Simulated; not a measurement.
## The perfect Ta wire along [111], 4 atoms a period

Wanted: the relaxed geometry and the bands of the Ta wire along [111], 4 atoms a period.

Calculated with an electronic-structure code; DFT PBE, plane waves, PAW; relaxation of a wire's period; PAW set soft_1, in the first sound run; inputs show where later runs differ.

## Step 1: The starting structure

The cell holds 4 atoms: 4 Ta. Cell: a = 9.148 Å, b = 10.866 Å, c = 2.875 Å, α = 90.0°, β = 90.0°, γ = 90.0°. Vacuum lies along a and b. The structure's axis is c.

## Step 2: Relaxing the period

Band widths follow the bond lengths, so the wire is relaxed first. The atoms and the third cell vector are free; the box across stays fixed as vacuum. A Fermi-Dirac smearing is set since the result may be a metal. The pressure printed is a third of the stress's trace over the whole box, vacuum included; only the stress along the axis is relaxed.

The input, input.yaml:

```yaml
crystal:
  lattice:
    - [9.148, 0.0, 0.0]
    - [0.0, 10.866, 0.0]
    - [0.0, 0.0, 2.8752043406]
  atoms:
    - { symbol: Ta, position: [0.371665938, 0.437638903, 0.0] }
    - { symbol: Ta, position: [0.371665938, 0.687111446, 0.333333333] }
    - { symbol: Ta, position: [0.628289737, 0.312902632, 0.333333333] }
    - { symbol: Ta, position: [0.628289737, 0.562375175, 0.666666667] }
kpoints:
  mp_grid: { grid: [1, 1, 28] }
scf:
  occupations: { method: fermi_dirac, width: 0.05 }
hamiltonian:
  xc: pbe
  pseudopotentials: { kind: paw, paw: { folder: soft_1 } }
relax:
  cell: { fix: [a, b, alpha, beta, gamma] }
  max_steps: 45
  f_tol: 0.03
```

Command:

```console
dft run input.yaml --threads 4 --pin off --max-ram 16384MiB --backend cpu --events-out ev --progress --plain --runs-dir out
```

Numbers of over 12 decimals in the logs are rounded to 6 here.

The program printed:

```text
Engine: dft, aarch64-unknown-linux-gnu
Pseudopotentials: kind: paw
Pseudopotential: Ta, paw, valence charge 13, recommended cutoff 420 eV (normal), soft_1/Ta.paw
Functional definition: PBE
  parameter kappa = 0.804
  parameter beta = 0.066725
  exchange = pbe_x(kappa = kappa, mu = beta*pi^2/3)
  correlation = pbe_c(beta = beta)
Crystal: 4 atoms, lattice volume = 285.802 Å³
Basis set: ecut = 420 eV, 5579 PW (Γ), exchange–correlation on 128×150×40 points (8 copies of the dense FFT grid, shifted against one another)
Bands: 32, of which v1, the nominal top of the filled ones, is band 26 counted from 1 (25 counted from 0)
Symmetry: 2 space group operations
Space group: P-1 (ITA 2), of the structure as read, at distance tolerance 6.6e-5 Å
k-points: 15 of 28
Non-local potential: Ta, projectors of the file, l = 0: 3, l = 1: 2, l = 2: 2, l = 3: 1
PAW form: soft (Blöchl's): semilocal exchange-correlation on the pseudo side does not see the compensation charge
PAW one-centre angular grid: Ta, 590 points (default); XC on 64 Gauss nodes
Initial density: superposition of atomic densities (neutral atoms: chi_scale 0, normalization atom)
Initial wavefunctions: pseudopotential atomic-orbital guess
Functional: x = pbe(κ = 0.804, μ = 0.219515), c = pbe(β = 0.066725)
SCF iter   1: F=—  HF=-39727.401831 eV  |F-HF|=—  |Δ(HF+E_count)|=         —  Δρ=4.02e-2  dr2=2.33e1  ethr=3.10e-3  ⟨swp⟩=8.3  Hψ=2241  notcnv=0
preconditioner: auto → LDOS  [metal: Δε(μ)=0.039 eV  Ē_g=3.409 eV  σ=0.050 eV  W_gap=0.19  n_scr=30 (ndim 8)  ℏωp=9.8 eV  f_vac=0.488  D(μ)=4.66/eV (n_scr^D=20)  β→1.0]
SCF iter   2: F=—  HF=-39726.360854 eV  |F-HF|=—  |Δ(HF+E_count)|=    1.04e0  Δρ=4.48e-2  dr2=3.64e1  ethr=3.10e-3  ⟨swp⟩=4.7  Hψ=1377  notcnv=0
SCF iter   3: F=—  HF=-39722.951561 eV  |F-HF|=—  |Δ(HF+E_count)|=    3.41e0  Δρ=8.05e-3  dr2=6.64e-1  ethr=3.10e-3  ⟨swp⟩=4.1  Hψ=1297  notcnv=0
SCF iter   4: F=—  HF=-39722.894129 eV  |F-HF|=—  |Δ(HF+E_count)|=   5.74e-2  Δρ=3.13e-3  dr2=4.06e-2  ethr=1.28e-3  ⟨swp⟩=2.6  Hψ=749  notcnv=0
SCF iter   5: F=—  HF=-39722.893919 eV  |F-HF|=—  |Δ(HF+E_count)|=   2.10e-4  Δρ=1.20e-3  dr2=9.99e-3  ethr=7.80e-5  ⟨swp⟩=2.1  Hψ=797  notcnv=0
SCF iter   6: F=—  HF=-39722.894157 eV  |F-HF|=—  |Δ(HF+E_count)|=   2.38e-4  Δρ=5.60e-4  dr2=2.33e-3  ethr=1.92e-5  ⟨swp⟩=2.2  Hψ=650  notcnv=0
SCF iter   7: F=—  HF=-39722.894076 eV  |F-HF|=—  |Δ(HF+E_count)|=   8.09e-5  Δρ=1.67e-4  dr2=2.01e-4  ethr=4.48e-6  ⟨swp⟩=2.4  Hψ=768  notcnv=0
SCF iter   8: F=—  HF=-39722.894094 eV  |F-HF|=—  |Δ(HF+E_count)|=   1.81e-5  Δρ=3.64e-5  dr2=8.65e-6  ethr=3.87e-7  ⟨swp⟩=2.0  Hψ=610  notcnv=0
SCF iter   9: F=—  HF=-39722.894028 eV  |F-HF|=—  |Δ(HF+E_count)|=   6.58e-5  Δρ=1.29e-5  dr2=1.02e-6  ethr=1.66e-8  ⟨swp⟩=2.5  Hψ=816  notcnv=0
SCF iter  10: F=—  HF=-39722.894029 eV  |F-HF|=—  |Δ(HF+E_count)|=   3.02e-7  Δρ=4.55e-6  dr2=1.08e-7  ethr=1.96e-9  ⟨swp⟩=2.0  Hψ=637  notcnv=0
SCF iter  11: F=-39722.894029 eV  HF=-39722.894029 eV  |F-HF|=4.57e-9  |Δ(HF+E_count)|=   3.33e-8  Δρ=1.75e-6  dr2=2.22e-8  ethr=1.92e-10  ⟨swp⟩=5.1  Hψ=1791  notcnv=0
SCF 1 converged in 11 iterations: F = -39722.894029 eV  dr2 = 2.22e-8
  greatest PAW one-centre occupation: 0.999 electrons in one spin orbital (limit 2), on the Ta atom at site 3 (counted from 0), in its partial waves of l = 0
relax step   1: F+E_penalty+E_count = -39722.89402869 eV  Δ(F+E_penalty+E_count) = +0.000e0 eV  max|allowed force component| = 2.136e0 eV/Å  Δτ_max = 0.0000 Å  P = -6.057 GPa  Ω = 285.802 Å³  fix = [a, b, alpha, beta, gamma]  reactions: a -4.201, b -5.765 GPa; alpha -0.170, beta -0.350, gamma -1.351 GPa/rad  (11 SCF iters, dr2 threshold 1.00e-7 eV, accepted)
Crystal: 4 atoms, lattice volume = 277.543 Å³
Basis set: ecut = 420 eV, 5455 PW (Γ), exchange–correlation on 128×150×40 points (8 copies of the dense FFT grid, shifted against one another)
Initial density: handed on by an earlier stage of this run
Initial wavefunctions: those handed on with the density
SCF iter   1: F=—  HF=-39724.401067 eV  |F-HF|=—  |Δ(HF+E_count)|=         —  Δρ=1.85e-2  dr2=3.56e0  ethr=3.10e-3  ⟨swp⟩=9.9  Hψ=2560  notcnv=0
preconditioner: auto → LDOS  [metal: Δε(μ)=0.018 eV  Ē_g=3.258 eV  σ=0.050 eV  W_gap=0.09  n_scr=32 (ndim 8)  ℏωp=10.0 eV  f_vac=0.542  D(μ)=8.35/eV (n_scr^D=48)  β→1.0]
SCF iter   2: F=—  HF=-39724.338513 eV  |F-HF|=—  |Δ(HF+E_count)|=   6.26e-2  Δρ=1.47e-2  dr2=2.44e0  ethr=3.10e-3  ⟨swp⟩=3.6  Hψ=1142  notcnv=0
SCF iter   3: F=—  HF=-39723.960144 eV  |F-HF|=—  |Δ(HF+E_count)|=   3.78e-1  Δρ=2.31e-3  dr2=2.79e-2  ethr=3.10e-3  ⟨swp⟩=2.2  Hψ=781  notcnv=0
SCF iter   4: F=—  HF=-39723.962370 eV  |F-HF|=—  |Δ(HF+E_count)|=   2.23e-3  Δρ=7.92e-4  dr2=2.98e-3  ethr=5.37e-5  ⟨swp⟩=2.1  Hψ=835  notcnv=0
SCF iter   5: F=—  HF=-39723.962943 eV  |F-HF|=—  |Δ(HF+E_count)|=   5.73e-4  Δρ=2.10e-4  dr2=1.50e-4  ethr=5.74e-6  ⟨swp⟩=2.1  Hψ=642  notcnv=0
SCF iter   6: F=—  HF=-39723.962936 eV  |F-HF|=—  |Δ(HF+E_count)|=   7.03e-6  Δρ=6.10e-5  dr2=1.41e-5  ethr=2.88e-7  ⟨swp⟩=2.5  Hψ=837  notcnv=0
SCF iter   7: F=—  HF=-39723.962947 eV  |F-HF|=—  |Δ(HF+E_count)|=   1.10e-5  Δρ=2.16e-5  dr2=4.39e-6  ethr=2.72e-8  ⟨swp⟩=2.9  Hψ=991  notcnv=0
SCF iter   8: F=—  HF=-39723.962947 eV  |F-HF|=—  |Δ(HF+E_count)|=   3.47e-7  Δρ=9.11e-6  dr2=6.46e-7  ethr=8.43e-9  ⟨swp⟩=2.1  Hψ=654  notcnv=0
SCF iter   9: F=-39723.962947 eV  HF=-39723.962947 eV  |F-HF|=9.82e-10  |Δ(HF+E_count)|=   6.10e-8  Δρ=3.09e-6  dr2=4.06e-8  ethr=7.69e-10  ⟨swp⟩=5.0  Hψ=1688  notcnv=0
SCF 2 converged in 9 iterations: F = -39723.962947 eV  dr2 = 4.06e-8
relax step   2: F+E_penalty+E_count = -39723.96294733 eV  Δ(F+E_penalty+E_count) = -1.069e0 eV  max|allowed force component| = 1.103e0 eV/Å  Δτ_max = 0.1950 Å  P = +0.210 GPa  Ω = 277.543 Å³  energy of the carried Pulay correction = +4.020e-4 eV  fix = [a, b, alpha, beta, gamma]  reactions: a +1.260, b +0.374 GPa; alpha -0.247, beta -0.484, gamma -0.796 GPa/rad  (9 SCF iters, dr2 threshold 4.00e-7 eV, accepted)
Crystal: 4 atoms, lattice volume = 274.040 Å³
Basis set: ecut = 420 eV, 5367 PW (Γ), exchange–correlation on 128×150×40 points (8 copies of the dense FFT grid, shifted against one another)
iter 1 solved again at ethr=8.16e-4 eV; its pass at ethr=3.10e-3 eV (dr2=4.25e-1 eV) is discarded
SCF iter   1: F=—  HF=-39724.195736 eV  |F-HF|=—  |Δ(HF+E_count)|=         —  Δρ=1.18e-2  dr2=4.40e-1  ethr=8.16e-4  ⟨swp⟩=1.3  Hψ=2926  notcnv=0
preconditioner: auto → LDOS  [metal: Δε(μ)=0.017 eV  Ē_g=3.005 eV  σ=0.050 eV  W_gap=0.09  n_scr=32 (ndim 8)  ℏωp=10.0 eV  f_vac=0.534  D(μ)=7.40/eV (n_scr^D=36)  β→1.0]
[...]
relax step  17: F+E_penalty+E_count = -39725.13093676 eV  Δ(F+E_penalty+E_count) = -9.822e-3 eV  max|allowed force component| = 5.622e-2 eV/Å  Δτ_max = 0.0244 Å  P = +0.033 GPa  Ω = 307.451 Å³  energy of the carried Pulay correction = -1.001e-3 eV  fix = [a, b, alpha, beta, gamma]  reactions: a -0.233, b -0.089 GPa; alpha -0.008, beta +0.022, gamma +0.021 GPa/rad  (7 SCF iters, dr2 threshold 2.42e-7 eV, accepted)
relax step  18: F+E_penalty+E_count = -39725.14215407 eV  Δ(F+E_penalty+E_count) = -1.122e-2 eV  max|allowed force component| = 3.087e-1 eV/Å  Δτ_max = 0.0407 Å  P = +0.163 GPa  Ω = 316.997 Å³  energy of the carried Pulay correction = -1.419e-3 eV  fix = [a, b, alpha, beta, gamma]  reactions: a +0.249, b +0.458 GPa; alpha -0.012, beta +0.032, gamma +0.030 GPa/rad  (7 SCF iters, dr2 threshold 4.00e-7 eV, accepted)
relax step  19: F+E_penalty+E_count = -39725.14418262 eV  Δ(F+E_penalty+E_count) = -2.029e-3 eV  max|allowed force component| = 3.030e-1 eV/Å  Δτ_max = 0.0365 Å  P = -0.209 GPa  Ω = 311.535 Å³  energy of the carried Pulay correction = -1.181e-3 eV  fix = [a, b, alpha, beta, gamma]  reactions: a -0.705, b -0.147 GPa; alpha -0.002, beta -0.004, gamma -0.032 GPa/rad  (7 SCF iters, dr2 threshold 4.00e-7 eV, accepted)
relax step  20: F+E_penalty+E_count = -39725.13763984 eV  Δ(F+E_penalty+E_count) = +6.543e-3 eV  max|allowed force component| = 4.200e-1 eV/Å  Δτ_max = 0.0372 Å  P = -0.121 GPa  Ω = 313.230 Å³  energy of the carried Pulay correction = -1.256e-3 eV  fix = [a, b, alpha, beta, gamma]  (7 SCF iters, dr2 threshold 4.00e-7 eV, rejected (line search))
relax step  21: F+E_penalty+E_count = -39725.15076251 eV  Δ(F+E_penalty+E_count) = -6.580e-3 eV  max|allowed force component| = 1.877e-1 eV/Å  Δτ_max = 0.0090 Å  P = -0.159 GPa  Ω = 312.864 Å³  energy of the carried Pulay correction = -1.240e-3 eV  fix = [a, b, alpha, beta, gamma]  reactions: a -0.520, b -0.090 GPa; alpha -0.001, beta -0.003, gamma -0.015 GPa/rad  (12 SCF iters, accepted)
relax step  22: F+E_penalty+E_count = -39725.15330827 eV  Δ(F+E_penalty+E_count) = -2.546e-3 eV  max|allowed force component| = 4.758e-2 eV/Å  Δτ_max = 0.0145 Å  P = -0.053 GPa  Ω = 314.891 Å³  energy of the carried Pulay correction = -1.328e-3 eV  fix = [a, b, alpha, beta, gamma]  reactions: a -0.150, b +0.063 GPa; alpha -0.000, beta -0.001, gamma -0.003 GPa/rad  (6 SCF iters, dr2 threshold 4.00e-7 eV, accepted)
relax step  23: F+E_penalty+E_count = -39725.15372605 eV  Δ(F+E_penalty+E_count) = -4.178e-4 eV  max|allowed force component| = 7.392e-3 eV/Å  Δτ_max = 0.0031 Å  P = -0.086 GPa  Ω = 314.293 Å³  energy of the carried Pulay correction = -1.302e-3 eV  fix = [a, b, alpha, beta, gamma]  reactions: a -0.233, b -0.017 GPa; alpha -0.000, beta -0.000, gamma -0.000 GPa/rad  (5 SCF iters, dr2 threshold 1.42e-7 eV, accepted)
Basis set: ecut = 420 eV, 6133 PW (Γ), exchange–correlation on 128×150×48 points (8 copies of the dense FFT grid, shifted against one another)
Initial wavefunctions: pseudopotential atomic-orbital guess (no wavefunctions were taken with the density)
iter 1 solved again at ethr=1.52e-7 eV; its pass at ethr=3.10e-3 eV (dr2=7.89e-5 eV) is discarded
SCF iter   1: F=—  HF=-39725.151597 eV  |F-HF|=—  |Δ(HF+E_count)|=         —  Δρ=2.61e-4  dr2=2.30e-5  ethr=1.52e-7  ⟨swp⟩=4.8  Hψ=3681  notcnv=0
preconditioner: auto → LDOS  [metal: Δε(μ)=0.019 eV  Ē_g=3.276 eV  σ=0.050 eV  W_gap=0.10  n_scr=32 (ndim 8)  ℏωp=9.4 eV  f_vac=0.573  D(μ)=4.58/eV (n_scr^D=20)  β→1.0]
SCF iter   2: F=—  HF=-39725.156003 eV  |F-HF|=—  |Δ(HF+E_count)|=   4.41e-3  Δρ=2.38e-5  dr2=1.62e-5  ethr=4.42e-8  ⟨swp⟩=4.1  Hψ=1063  notcnv=0
SCF iter   3: F=—  HF=-39725.155979 eV  |F-HF|=—  |Δ(HF+E_count)|=   2.37e-5  Δρ=1.49e-5  dr2=1.49e-6  ethr=3.12e-8  ⟨swp⟩=2.0  Hψ=535  notcnv=0
SCF iter   4: F=—  HF=-39725.156019 eV  |F-HF|=—  |Δ(HF+E_count)|=   3.97e-5  Δρ=6.57e-6  dr2=6.75e-7  ethr=2.86e-9  ⟨swp⟩=2.2  Hψ=637  notcnv=0
SCF iter   5: F=—  HF=-39725.156019 eV  |F-HF|=—  |Δ(HF+E_count)|=   3.55e-7  Δρ=2.54e-6  dr2=6.25e-8  ethr=1.30e-9  ⟨swp⟩=2.0  Hψ=631  notcnv=0
SCF iter   6: F=—  HF=-39725.156019 eV  |F-HF|=—  |Δ(HF+E_count)|=  1.82e-10  Δρ=6.00e-7  dr2=2.11e-9  ethr=1.20e-10  ⟨swp⟩=2.2  Hψ=640  notcnv=0
SCF iter   7: F=—  HF=-39725.156019 eV  |F-HF|=—  |Δ(HF+E_count)|=   1.02e-9  Δρ=2.72e-7  dr2=9.43e-10  ethr=4.06e-12  ⟨swp⟩=3.4  Hψ=994  notcnv=0
SCF iter   8: F=—  HF=-39725.156019 eV  |F-HF|=—  |Δ(HF+E_count)|=  9.46e-11  Δρ=1.01e-7  dr2=6.39e-11  ethr=1.81e-12  ⟨swp⟩=2.3  Hψ=718  notcnv=0
SCF iter   9: F=-39725.156019 eV  HF=-39725.156019 eV  |F-HF|=7.28e-12  |Δ(HF+E_count)|=  1.46e-11  Δρ=3.08e-8  dr2=5.96e-12  ethr=1.00e-12  ⟨swp⟩=5.1  Hψ=1818  notcnv=0
SCF 24 converged in 9 iterations: F = -39725.156019 eV  dr2 = 5.96e-12
relax step  24: F+E_penalty+E_count = -39725.15601918 eV  Δ(F+E_penalty+E_count) = -2.293e-3 eV  max|allowed force component| = 7.811e-3 eV/Å  Δτ_max = 0.0000 Å  P = -0.080 GPa  Ω = 314.293 Å³  fix = [a, b, alpha, beta, gamma]  reactions: a -0.230, b -0.014 GPa; alpha -0.000, beta -0.000, gamma -0.000 GPa/rad  stress off target by 4.65e-3 GPa on what of the cell is left free  SCF on the basis re-selected at this cell (its energy is not comparable with the rows above)  (9 SCF iters)
basis re-selected at this cell: Δ(F+E_penalty+E_count) = -2.293e-3 eV, ΔP = +0.007 GPa vs the last step (what re-selecting the basis moved, of the pressure what is left beyond the Pulay correction that the steps carried, after the strain that the cell walked since its last selection, with what the two solves' SCF thresholds leave and, on support functions, any second-order correction that the steps lacked; it is no measure of the basis error at this ecutwfc). The dense FFT grid was sized anew with the basis: this SCF ran on 64×75×24 points, the steps before it on 64×75×20, so part of this shift can come from that change (see relax.cell in the input reference). [rest of the remark cut]
SCF converged after 9 iterations
Free energy (F): -39725.156019 eV
Harris-Foulkes:  -39725.156019 eV  (|F-HF|=7.28e-12)
Internal energy: -39725.117605 eV  (E = F + TS)
E sigma→0 (E₀):  -39725.136812 eV
Entropy (-TS):   -0.038414 eV (-9.604 meV/atom)
Fermi energy:    1.846599 eV
--- Per-component energies (eV) ---
  E_band       = -1311.702168
  E_kinetic    = 1573.750234
  E_local      = -14349.027770  (includes V_loc(G=0)·N_el)
  E_nonlocal   = -42.827585
  E_hartree    = 6421.777277
  E_xc         = -1279.000770
  E_vxc        = -926.258652  (∫ρ·V_xc dr)
  E_paw        = -33217.846026  (= ΣΔE_a)
  E_vpaw       = -410.893144  (= ΣTr[D̂ρ^β])
  E_aug_tail   = 0.000366  (compensation charges beyond the density's cutoff)
  E_ewald      = 1168.056669
  E_smearing   = -0.038414  (= −TS)
  E_closure    = 0.000000  (closes the sum)
  Σ components = -39725.156019   (vs F -39725.156019, Δ=0.00e0)
--- Forces (eV/Å), atoms counted from 1 ---
  atom   1  Ta     0.00609254     0.00017444    -0.00024762
  atom   2  Ta     0.00021078    -0.00781067     0.00008905
  atom   3  Ta    -0.00021078     0.00781067    -0.00008905
  atom   4  Ta    -0.00609254    -0.00017444     0.00024762
  max |Σ_I F_I| component: 2.71e-19 eV/Å
--- Stress (GPa, compression-positive) ---
       -0.230282       0.000423       0.000373
        0.000423      -0.013742       0.000138
        0.000373       0.000138       0.004647
  P = ⅓ Tr σ = -0.0798 GPa (-0.798 kbar)
--- Relaxed structure (23 steps of the walk, 21 accepted, 1 SCFs on fresh bases) ---
  F+E_penalty+E_count = -39725.15601918 eV   max|allowed force component| = 7.811e-3 eV/Å   (the final SCF, on the basis selected at the relaxed cell)
  cell:  # Å, volume = 314.2934 Å³
    - [9.148, 0, 0]
    - [0, 10.866, 0]
    - [0, 0, 3.161836]
  atoms:
    - { symbol: Ta, position: [0.335738, 0.499379, -0.166652] }
    - { symbol: Ta, position: [0.499234, 0.638035, 0.333328] }
    - { symbol: Ta, position: [0.500722, 0.361965, 0.333339] }
    - { symbol: Ta, position: [0.664217, 0.500621, 0.833319] }
```

The job ended after 54 s (4 threads of Arm Neoverse V1, shared host; peak memory 0.66 GiB).

[end of part 1 of 2]

[Logs are printed without paths, hosts, clocks, repeated set-up lines and the standing remarks that a program may print on its own settings, such as how far it seeks lower states.]

[Hosts, paths, dates, database ids (printed as entryN), source tags and the programs' standing remarks are cut or masked in the printed files.]
